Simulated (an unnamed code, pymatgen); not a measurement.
# CuMoN2: calculated diffraction lines

Space group Cmcm (no. 63), a = 2.8611 Å, b = 5.1735 Å, c = 10.8992 Å.

| site | atom | x | y | z |
| --- | --- | --- | --- | --- |
| 4c | Mo | 0 | 0.1277 | 1/4 |
| 4a | Cu | 0 | 0 | 0 |
| 8f | N | 0 | 0.4533 | 0.3636 |

A made-up structure: cell and coordinates come from a PBE relaxation of a made-up starting structure.

Q: Which lines appear with Co Kα (mean) X-rays, λ = 1.79026 Å between 5° and 80°, and how strong are they (all lines; isotropic B of 0.68 Å² (Mo), 0.69 Å² (Cu) and 1.17 Å² (N))?

```csv
2θ (°),d (Å),I,hkl
18.908,5.4496,25.2,002
38.357,2.7248,71.4,004
40.491,2.5867,23.9,020
41.667,2.5168,42.5,021
41.896,2.5037,69.8,110
43.040,2.4402,59.3,111
45.045,2.3368,21.7,022
46.338,2.2751,0.2,112
50.276,2.1072,35.2,023
51.468,2.0616,26.2,113
56.998,1.8760,4.8,024
58.094,1.8436,100.0,114
59.045,1.8165,0.4,006
64.960,1.6669,16.5,025
65.977,1.6440,11.2,115
74.046,1.4866,5.7,026
74.611,1.4770,0.3,130
75.006,1.4703,0.1,116
75.411,1.4636,10.5,131
77.470,1.4306,14.0,200
77.795,1.4255,32.7,132
```

The strongest lines are 114 at 58.09°, 004 at 38.36° and 110 at 41.90°. These are simulated lines (pymatgen; kinematic powder X-ray diffraction, neutral independent atoms without anomalous dispersion, Lorentz-polarisation factor of an unpolarised beam without monochromator).

Intensity goes as |F|² × multiplicity × Lorentz-polarisation factor, with F = Σ f exp(−B s²) × Σ exp 2πi(hx + ky + lz) over the elements, s = sin θ/λ (f in electrons):

| hkl | s (Å⁻¹) | Mo: f·T × phase sum | Cu: f·T × phase sum | N: f·T × phase sum | abs F | m | LP | I |
| --- | --- | --- | --- | --- | --- | --- | --- | --- |
| 114 | 0.271 | 28.16 × (2.78) | 19.85 × (4.00) | 3.26 × (7.35) | 181.6 | 8 | 6.2 | 100.0 |
| 111 | 0.205 | 32.02 × (-2.88) | 22.70 × (0.00) | 4.27 × (-1.75) | 99.6 | 8 | 12.3 | 59.3 |
| 006 | 0.275 | 27.94 × (-4.00) | 19.68 × (4.00) | 3.21 × (3.32) | 22.4 | 2 | 6.0 | 0.4 |

For 114, |F| is 83 % of what all atoms in phase would give; for 006 it is 10 %.

Wall times of the underlying runs (CuMoN2), all on 4 threads of Arm Neoverse V1, shared host:

| program | run | level | atoms | k-mesh | cutoff | wall time |
| --- | --- | --- | --- | --- | --- | --- |
| pymatgen | X-ray powder pattern | – | – | – | – | 1.5 s |
| unnamed code | cell relaxation | PBE, spin-polarised | 8 | 10×10×3 | 420 eV | 96 s |

[Logs are printed without paths, hosts, clocks, repeated set-up lines and the standing remarks that a program may print on its own settings, such as how far it seeks lower states.]

[A formula made up here can match a known compound.]
